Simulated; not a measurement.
# Simulated STM of W2CO2 MXene, 2 layers, AB

What would an STM show on W2CO2 MXene, 2 layers, AB at several biases?

Main program and level: unnamed code; plane-wave DFT, PBE-D4, built-in PAW, in the first sound run; inputs show where later runs differ.

## 1. Set-up

The cell holds 10 atoms: 4 O, 4 W and 2 C. Its edges and angles: a = 3.125 Å, b = 3.125 Å, c = 55.569 Å, α = 90.0°, β = 90.0°, γ = 120.0°. Vacuum lies along c.

## 2. Relaxing the slab

The starting cell is a guess, so the in-plane lattice and the atoms are relaxed first, with the slab cut off from its images along the normal.

File input.yaml:

```yaml
crystal:
  lattice:
    - [3.125408, 0.0, 0.0]
    - [-1.562704, 2.7066827252, 0.0]
    - [0.0, 0.0, 55.5687831629]
  atoms:
    - { symbol: O, position: [0.3333333333, 0.6666666667, 0.3896072357] }
    - { symbol: W, position: [0.6666666667, 0.3333333333, 0.4095643591] }
    - { symbol: C, position: [0.0, 0.0, 0.4317567243] }
    - { symbol: W, position: [0.3333333333, 0.6666666667, 0.4539490895] }
    - { symbol: O, position: [0.6666666667, 0.3333333333, 0.4739062129] }
    - { symbol: O, position: [0.6666666667, 0.3333333333, 0.5260937871] }
    - { symbol: W, position: [0.0, 0.0, 0.5460509105] }
    - { symbol: C, position: [0.3333333333, 0.6666666667, 0.5682432757] }
    - { symbol: W, position: [0.6666666667, 0.3333333333, 0.5904356409] }
    - { symbol: O, position: [0.0, 0.0, 0.6103927643] }
  periodic: [true, true, false]
kpoints:
  mp_grid: { grid: [10, 10, 1] }
hamiltonian:
  xc: pbe
  dispersion: d4
scf:
  occupations: { method: fermi_dirac, width: 0.05 }
  convergence: { dr2_threshold: 1.0e-09 }
relax:
  f_tol: 0.015
  max_steps: 90
  cell: {}
output:
  write_potential: true
  write_density: true
  volumetric_format: npy
```

Launch:

```bash
$ dft run input.yaml --threads 2 --pin off --max-ram 3072MiB --backend cpu --events-out ev --progress --plain --runs-dir out
```

Numbers of over 12 decimals in the logs are rounded to 6 here.

The program printed:

```text
Warning: relax.cell: scf.convergence.dr2_threshold = 1e-9 eV is looser than the 2.01654086349e-10 eV advised for a relaxation that steers and ends on the stress (1e-10 eV for each atom of the cell: 10, times the square of relax.cell.stress_2d_tol = 0.05 N/m over 22.3 Å (the atoms' height at the walk's start and 5 Å past either face), 2.245e-2 GPa, over a crystal's default 0.05). What an SCF threshold leaves in a stress goes as its square root, and in the free energy as the threshold itself, and one threshold admits the most on a small cell: [figures from the program's tests cut] Set scf.convergence.dr2_threshold to 2.01654086349e-10 eV or tighter. [rest of the remark cut]
Engine: dft, aarch64-unknown-linux-gnu
Pseudopotentials: kind: paw
Pseudopotential: O, paw, valence charge 6, recommended cutoff 420 eV (normal), O.paw
Pseudopotential: W, paw, valence charge 14, recommended cutoff 420 eV (normal), W.paw
Pseudopotential: C, paw, valence charge 4, recommended cutoff 420 eV (normal), C.paw
Functional definition: PBE
  parameter kappa = 0.804
  parameter beta = 0.066725
  exchange = pbe_x(kappa = kappa, mu = beta*pi^2/3)
  correlation = pbe_c(beta = beta)
Crystal: 10 atoms, lattice volume = 470.083 Å³
Basis set: ecut = 420 eV, 9125 PW (Γ), exchange–correlation on 48×48×750 points (8 copies of the dense FFT grid, shifted against one another)
Bands: 54, of which v1, the nominal top of the filled ones, is band 44 counted from 1 (43 counted from 0)
Symmetry: 12 space group operations
Space group: P-3m1 (ITA 164), of the structure as read, at distance tolerance 7.8e-5 Å
k-points: 14 of 100
Non-local potential: O, projectors of the file, l = 0: 2, l = 1: 2, l = 2: 1
Non-local potential: W, projectors of the file, l = 0: 3, l = 1: 2, l = 2: 2, l = 3: 1
Non-local potential: C, projectors of the file, l = 0: 2, l = 1: 2, l = 2: 1
PAW form: soft (Blöchl's): semilocal exchange-correlation on the pseudo side does not see the compensation charge
PAW one-centre angular grid: O, 110 points (default); XC on 64 Gauss nodes
PAW one-centre angular grid: W, 590 points (default); XC on 64 Gauss nodes
PAW one-centre angular grid: C, 110 points (default); XC on 64 Gauss nodes
Initial density: superposition of atomic densities (neutral atoms: chi_scale 0, normalization atom), corrected by the library's trained network
Initial wavefunctions: pseudopotential atomic-orbital guess
Functional: x = pbe(κ = 0.804, μ = 0.219515), c = pbe(β = 0.066725)
SCF iter   1: F=—  HF=-44311.498984 eV  |F-HF|=—  |Δ(HF+E_count)|=         —  Δρ=5.33e-3  dr2=2.27e-1  ethr=1.77e-3  ⟨swp⟩=13.5  Hψ=5225  notcnv=0
preconditioner: auto → LDOS  [metal: Δε(μ)=0.070 eV  Ē_g=9.030 eV  σ=0.050 eV  W_gap=0.34  n_scr=36 (ndim 8)  ℏωp=12.8 eV  f_vac=0.736  D(μ)=6.69/eV (n_scr^D=28)  β→1.0]
SCF iter   2: F=—  HF=-44311.475507 eV  |F-HF|=—  |Δ(HF+E_count)|=   2.35e-2  Δρ=2.87e-3  dr2=3.05e-2  ethr=2.58e-4  ⟨swp⟩=3.6  Hψ=1947  notcnv=0  defer=10
SCF iter   3: F=—  HF=-44311.470882 eV  |F-HF|=—  |Δ(HF+E_count)|=   4.62e-3  Δρ=9.00e-4  dr2=3.80e-3  ethr=3.47e-5  ⟨swp⟩=3.6  Hψ=2056  notcnv=0  defer=10
SCF iter   4: F=—  HF=-44311.470294 eV  |F-HF|=—  |Δ(HF+E_count)|=   5.88e-4  Δρ=1.65e-4  dr2=2.29e-4  ethr=4.31e-6  ⟨swp⟩=3.3  Hψ=1544  notcnv=0  defer=10
SCF iter   5: F=—  HF=-44311.470298 eV  |F-HF|=—  |Δ(HF+E_count)|=   3.33e-6  Δρ=4.73e-5  dr2=1.26e-5  ethr=2.60e-7  ⟨swp⟩=3.5  Hψ=1843  notcnv=0  defer=10
SCF iter   6: F=—  HF=-44311.470423 eV  |F-HF|=—  |Δ(HF+E_count)|=   1.25e-4  Δρ=1.34e-5  dr2=1.08e-6  ethr=1.43e-8  ⟨swp⟩=3.3  Hψ=1706  notcnv=0  defer=10
SCF iter   7: F=—  HF=-44311.469992 eV  |F-HF|=—  |Δ(HF+E_count)|=   4.31e-4  Δρ=4.23e-6  dr2=1.32e-7  ethr=1.23e-9  ⟨swp⟩=3.4  Hψ=1866  notcnv=0  defer=10
SCF iter   8: F=—  HF=-44311.469992 eV  |F-HF|=—  |Δ(HF+E_count)|=   8.11e-8  Δρ=1.31e-6  dr2=1.17e-8  ethr=1.50e-10  ⟨swp⟩=3.6  Hψ=1709  notcnv=0  defer=10
SCF iter   9: F=—  HF=-44311.469992 eV  |F-HF|=—  |Δ(HF+E_count)|=   6.78e-8  Δρ=4.84e-7  dr2=1.01e-9  ethr=1.33e-11  ⟨swp⟩=3.8  Hψ=1956  notcnv=0  defer=10
SCF iter  10: F=-44311.469992 eV  HF=-44311.469992 eV  |F-HF|=1.02e-10  |Δ(HF+E_count)|=  3.86e-10  Δρ=9.50e-8  dr2=7.33e-11  ethr=1.14e-12  ⟨swp⟩=14.1  Hψ=7198  notcnv=0
SCF 1 converged in 10 iterations: F = -44311.469992 eV  dr2 = 7.33e-11
  greatest PAW one-centre occupation: 1.000 electrons in one spin orbital (limit 2), on the W atom at site 8 (counted from 0), in its partial waves of l = 0
relax step   1: F+E_penalty+E_count = -44311.46999239 eV  Δ(F+E_penalty+E_count) = +0.000e0 eV  max|allowed force component| = 2.636e0 eV/Å  Δτ_max = 0.0000 Å  P = -22.834 N/m  Ω = 470.083 Å³  fix = [c, alpha, beta]  reactions: c -0.000 N/m  (10 SCF iters, accepted)
Crystal: 10 atoms, lattice volume = 458.883 Å³
Basis set: ecut = 420 eV, 8909 PW (Γ), exchange–correlation on 48×48×750 points (8 copies of the dense FFT grid, shifted against one another)
Initial density: handed on by an earlier stage of this run
Initial wavefunctions: those handed on with the density
iter 1 solved again at ethr=9.98e-4 eV; its pass at ethr=3.10e-3 eV (dr2=8.78e-1 eV) is discarded
SCF iter   1: F=—  HF=-44312.338812 eV  |F-HF|=—  |Δ(HF+E_count)|=         —  Δρ=1.73e-2  dr2=8.98e-1  ethr=9.98e-4  ⟨swp⟩=2.1  Hψ=5624  notcnv=0
preconditioner: auto → LDOS  [metal: Δε(μ)=0.037 eV  Ē_g=9.745 eV  σ=0.050 eV  W_gap=0.18  n_scr=36 (ndim 8)  ℏωp=13.0 eV  f_vac=0.750  D(μ)=5.11/eV (n_scr^D=24)  β→1.0]
SCF iter   2: F=—  HF=-44312.184506 eV  |F-HF|=—  |Δ(HF+E_count)|=   1.54e-1  Δρ=5.44e-3  dr2=8.71e-2  ethr=9.98e-4  ⟨swp⟩=3.6  Hψ=1571  notcnv=0
SCF iter   3: F=—  HF=-44312.171490 eV  |F-HF|=—  |Δ(HF+E_count)|=   1.30e-2  Δρ=1.93e-3  dr2=1.51e-2  ethr=9.89e-5  ⟨swp⟩=3.9  Hψ=2294  notcnv=0  defer=22
SCF iter   4: F=—  HF=-44312.167967 eV  |F-HF|=—  |Δ(HF+E_count)|=   3.52e-3  Δρ=4.61e-4  dr2=7.36e-4  ethr=1.71e-5  ⟨swp⟩=3.5  Hψ=1774  notcnv=0  defer=22
SCF iter   5: F=—  HF=-44312.167898 eV  |F-HF|=—  |Δ(HF+E_count)|=   6.88e-5  Δρ=8.58e-5  dr2=2.52e-5  ethr=8.37e-7  ⟨swp⟩=3.2  Hψ=1725  notcnv=0  defer=22
SCF iter   6: F=—  HF=-44312.167961 eV  |F-HF|=—  |Δ(HF+E_count)|=   6.27e-5  Δρ=1.42e-5  dr2=1.66e-6  ethr=2.86e-8  ⟨swp⟩=4.1  Hψ=1913  notcnv=0  defer=22
SCF iter   7: F=—  HF=-44312.167518 eV  |F-HF|=—  |Δ(HF+E_count)|=   4.42e-4  Δρ=3.60e-6  dr2=4.26e-8  ethr=1.89e-9  ⟨swp⟩=3.6  Hψ=1858  notcnv=0  defer=22
SCF iter   8: F=—  HF=-44312.167519 eV  |F-HF|=—  |Δ(HF+E_count)|=   1.43e-7  Δρ=9.81e-7  dr2=3.21e-9  ethr=4.84e-11  ⟨swp⟩=3.9  Hψ=2049  notcnv=0  defer=22
[...]
relax step   4: F+E_penalty+E_count = -44312.49841776 eV  Δ(F+E_penalty+E_count) = -8.539e-2 eV  max|allowed force component| = 1.676e-1 eV/Å  Δτ_max = 0.0681 Å  P = +1.086 N/m  Ω = 458.902 Å³  energy of the carried Pulay correction = +9.874e-3 eV  fix = [c, alpha, beta]  reactions: c +0.000 N/m  (8 SCF iters, accepted)
[...]
relax step   5: F+E_penalty+E_count = -44312.49903041 eV  Δ(F+E_penalty+E_count) = -6.127e-4 eV  max|allowed force component| = 1.293e-1 eV/Å  Δτ_max = 0.0353 Å  P = +0.663 N/m  Ω = 459.773 Å³  energy of the carried Pulay correction = +9.097e-3 eV  fix = [c, alpha, beta]  reactions: c +0.000 N/m  (8 SCF iters, accepted)
[...]
relax step   6: F+E_penalty+E_count = -44312.50039041 eV  Δ(F+E_penalty+E_count) = -1.360e-3 eV  max|allowed force component| = 5.799e-3 eV/Å  Δτ_max = 0.0221 Å  P = +0.032 N/m  Ω = 459.935 Å³  energy of the carried Pulay correction = +8.952e-3 eV  fix = [c, alpha, beta]  reactions: c +0.000 N/m  (8 SCF iters, accepted)
[...]
relax step   7: F+E_penalty+E_count = -44312.49241006 eV  Δ(F+E_penalty+E_count) = +7.980e-3 eV  max|allowed force component| = 6.277e-3 eV/Å  Δτ_max = 0.0000 Å  P = -0.148 N/m  Ω = 459.935 Å³  fix = [c, alpha, beta]  reactions: c -0.000 N/m  stress off target by 1.48e-1 N/m on what of the cell is left free  SCF on the basis re-selected at this cell (its energy is not comparable with the rows above)  (5 SCF iters)
[...]
relax step   8: F+E_penalty+E_count = -44312.49257788 eV  Δ(F+E_penalty+E_count) = -1.678e-4 eV  max|allowed force component| = 5.826e-4 eV/Å  Δτ_max = 0.0041 Å  P = -0.005 N/m  Ω = 459.772 Å³  energy of the carried Pulay correction = +1.458e-4 eV  fix = [c, alpha, beta]  reactions: c -0.000 N/m  (6 SCF iters, accepted)
iter 1 solved again at ethr=2.02e-7 eV; its pass at ethr=3.10e-3 eV (dr2=1.78e-4 eV) is discarded
SCF iter   1: F=—  HF=-44312.492465 eV  |F-HF|=—  |Δ(HF+E_count)|=         —  Δρ=2.52e-6  dr2=1.65e-8  ethr=2.02e-7  ⟨swp⟩=7.6  Hψ=9565  notcnv=0
eigensolver tolerance schedule: the retry pair's looser diagonalisation over-reported the residual by 10785.07 of it (diagonalisation noise at 2.38 of the residual, at the tolerance the schedule requests for it); recorded, not acted on — ethr = c·dr2/N_el stays at c = 1.0e-1
preconditioner: auto → LDOS  [metal: Δε(μ)=0.030 eV  Ē_g=9.402 eV  σ=0.050 eV  W_gap=0.15  n_scr=36 (ndim 8)  ℏωp=13.0 eV  f_vac=0.742  D(μ)=4.15/eV (n_scr^D=22)  β→1.0]
SCF iter   2: F=—  HF=-44312.492467 eV  |F-HF|=—  |Δ(HF+E_count)|=   2.01e-6  Δρ=3.13e-6  dr2=3.45e-8  ethr=1.88e-11  ⟨swp⟩=8.5  Hψ=4124  notcnv=0
SCF iter   3: F=—  HF=-44312.492467 eV  |F-HF|=—  |Δ(HF+E_count)|=   1.54e-8  Δρ=1.12e-6  dr2=3.75e-9  ethr=1.88e-11  ⟨swp⟩=2.9  Hψ=1300  notcnv=0
SCF iter   4: F=—  HF=-44312.492467 eV  |F-HF|=—  |Δ(HF+E_count)|=   5.73e-9  Δρ=7.13e-7  dr2=1.67e-9  ethr=4.26e-12  ⟨swp⟩=3.1  Hψ=1441  notcnv=0
SCF iter   5: F=-44312.492467 eV  HF=-44312.492467 eV  |F-HF|=5.82e-11  |Δ(HF+E_count)|=   2.52e-9  Δρ=7.50e-8  dr2=1.84e-11  ethr=1.14e-12  ⟨swp⟩=20.3  Hψ=8009  notcnv=0
SCF 9 converged in 5 iterations: F = -44312.492467 eV  dr2 = 1.84e-11
relax step   9: F+E_penalty+E_count = -44312.49246684 eV  Δ(F+E_penalty+E_count) = +1.110e-4 eV  max|allowed force component| = 5.916e-4 eV/Å  Δτ_max = 0.0000 Å  P = -0.007 N/m  Ω = 459.772 Å³  fix = [c, alpha, beta]  reactions: c -0.000 N/m  stress off target by 6.73e-3 N/m on what of the cell is left free  SCF on the basis re-selected at this cell (its energy is not comparable with the rows above)  (5 SCF iters)
basis re-selected at this cell: Δ(F+E_penalty+E_count) = +1.110e-4 eV, ΔP = -0.002 N/m vs the last step (what re-selecting the basis moved, of the pressure what is left beyond the Pulay correction that the steps carried, after the strain that the cell walked since its last selection, with what the two solves' SCF thresholds leave and, on support functions, any second-order correction that the steps lacked; it is no m [...]
WARN: The output density's exchange-correlation potential varies sharply where the density is thin. Do not read a vacuum level from v_tot or v_xc, or from such a field of the output density. On a cell that repeats whose density bears no net charge and no dipole along the vacuum's axis use v_es (v_loc + v_h of the components); under efield.dipole_correction with no amplitude use v_es + v_field, which holds any externa [...]
SCF converged after 5 iterations
Free energy (F): -44312.492467 eV
Harris-Foulkes:  -44312.492467 eV  (|F-HF|=5.82e-11)
Internal energy: -44312.459904 eV  (E = F + TS)
E sigma→0 (E₀):  -44312.476186 eV
Entropy (-TS):   -0.032563 eV (-3.256 meV/atom)
Fermi energy:    -5.860610 eV
--- Per-component energies (eV) ---
  E_band       = -2513.005852
  E_kinetic    = 2688.271589
  E_local      = -791817.117063  (includes V_loc(G=0)·N_el)
  E_nonlocal   = 243.859010
  E_hartree    = 394239.641463
  E_xc         = -1461.424018
  E_vxc        = -1453.973442  (∫ρ·V_xc dr)
  E_paw        = -35078.226881  (= ΣΔE_a)
  E_vpaw       = -653.338089  (= ΣTr[D̂ρ^β])
  E_aug_tail   = 0.009410  (compensation charges beyond the density's cutoff)
  E_ewald      = 386875.497641
  E_disp       = -2.971054  (pairwise vdW)
  E_smearing   = -0.032563  (= −TS)
  E_closure    = 0.000000  (closes the sum)
  Σ components = -44312.492467   (vs F -44312.492467, Δ=0.00e0)
--- Forces (eV/Å), atoms counted from 1 ---
  atom   1  O      0.00000000     0.00000000     0.00051809
  atom   2  W     -0.00000000    -0.00000000    -0.00059163
  atom   3  C      0.00000000     0.00000000     0.00056345
  atom   4  W      0.00000000     0.00000000    -0.00023163
  atom   5  O     -0.00000000    -0.00000000     0.00015134
  atom   6  O      0.00000000     0.00000000    -0.00015134
  atom   7  W     -0.00000000    -0.00000000     0.00023163
  atom   8  C     -0.00000000    -0.00000000    -0.00056345
  atom   9  W      0.00000000     0.00000000     0.00059163
  atom  10  O     -0.00000000    -0.00000000    -0.00051809
  max |Σ_I F_I| component: 1.62e-17 eV/Å
--- 2D stress c σ (N/m, compression-positive) ---
       -0.006732       0.000000       0.000000
        0.000000      -0.006732       0.000000
        0.000000       0.000000      -0.000000
  P = ½ c Tr σ = -0.0067 N/m
--- Band table (eV; the first three rows and the last of 14) ---
  k-point 0: bands = [... 40 lower, -8.4616, -8.4616, -8.4606, -8.4606, -6.7513, -6.6428, -5.2140, -5.2140, ... 6 higher]
  k-point 1: bands = [... 40 lower, -8.0874, -8.0329, -7.6646, -7.6523, -6.5797, -6.4812, -5.0856, -5.0696, ... 6 higher]
  k-point 2: bands = [... 40 lower, -8.2800, -8.1400, -6.9463, -6.9356, -5.9831, -5.8915, -4.9104, -4.8808, ... 6 higher]
  k-point 13: bands = [... 40 lower, -6.8927, -6.8645, -6.6455, -6.5673, -5.9214, -5.9172, -4.1061, -4.0619, ... 6 higher]
  the weakly bound empty levels are not read free of the cell's end (no_gap_told)
--- Relaxed structure (7 steps of the walk, 7 accepted, 2 SCFs on fresh bases) ---
  F+E_penalty+E_count = -44312.49246684 eV   max|allowed force component| = 5.916e-4 eV/Å   (the final SCF, on the basis selected at the relaxed cell)
  cell:  # Å, volume = 459.7722 Å³
    - [3.090940, 0, 0]
    - [-1.545470, 2.676833, 0]
    - [0, 0, 55.5687831629]
  atoms:
    - { symbol: O, position: [0.333333, 0.666667, 0.392926] }
    - { symbol: W, position: [0.666667, 0.333333, 0.413443] }
    - { symbol: C, position: [5.921189466277702e-18, 1.1102230246493907e-17, 0.433370] }
    - { symbol: W, position: [0.333333, 0.666667, 0.453304] }
    - { symbol: O, position: [0.666667, 0.333333, 0.473759] }
    - { symbol: O, position: [0.666667, 0.333333, 0.526241] }
    - { symbol: W, position: [5.92118946627771e-18, 1.1102230246493905e-17, 0.546696] }
    - { symbol: C, position: [0.333333, 0.666667, 0.566630] }
    - { symbol: W, position: [0.666667, 0.333333, 0.586557] }
    - { symbol: O, position: [5.9211894662777e-18, 1.1102230246493905e-17, 0.607074] }
```

Elapsed: 4.8 min, on 2 threads of Arm Neoverse N1, shared host; peak memory 0.91 GiB; 9.4 min of CPU time.

The steps of the relaxation:

```csv
step,energy less that of the first step (eV),largest force component (eV/Å),volume (Å³)
1,0.0000,2.6355,470.08
2,-0.6975,2.2428,458.88
3,-0.9430,1.0448,455.19
4,-1.0284,0.1676,458.90
5,-1.0290,0.1293,459.77
6,-1.0304,0.0058,459.93
7*,-1.0224,0.0063,459.93
8,-1.0226,0.0006,459.77
9*,-1.0225,0.0006,459.77
```

Relaxation steps marked * repeat the geometry before them on a plane-wave basis chosen anew for their cell, so energy and pressure can jump there.

The run keeps the 12 symmetry operations that it works with, so distortions that break them were not tested.

| cell as run | before | after | change |
| --- | --- | --- | --- |
| a (Å) | 3.125 | 3.091 | -1.1 % |
| b (Å) | 3.125 | 3.091 | -1.1 % |

The atoms that moved most (Å, along periodic axes as changes of fractional coordinates times the final cell, across vacuum about the mean position):

```csv
atom,dx,dy,dz,length
W2,0.000,0.000,0.216,0.216
W9,0.000,0.000,-0.216,0.216
O10,0.000,0.000,-0.184,0.184
O1,0.000,0.000,0.184,0.184
C8,0.000,0.000,-0.090,0.090
C3,0.000,0.000,0.090,0.090
W4,0.000,0.000,-0.036,0.036
W7,0.000,0.000,0.036,0.036
```

Numbers from this step:

```yaml
energy_at_zero_smearing: -44312.4762 eV
```

The lattice constant a goes from 3.125 to 3.091 Å.

(Continued in part 2 of 3.)

[Logs are printed without paths, hosts, clocks, repeated set-up lines and the standing remarks that a program may print on its own settings, such as how far it seeks lower states.]

[Hosts, paths, dates, database ids (printed as entryN), source tags and the programs' standing remarks are cut or masked in the printed files.]
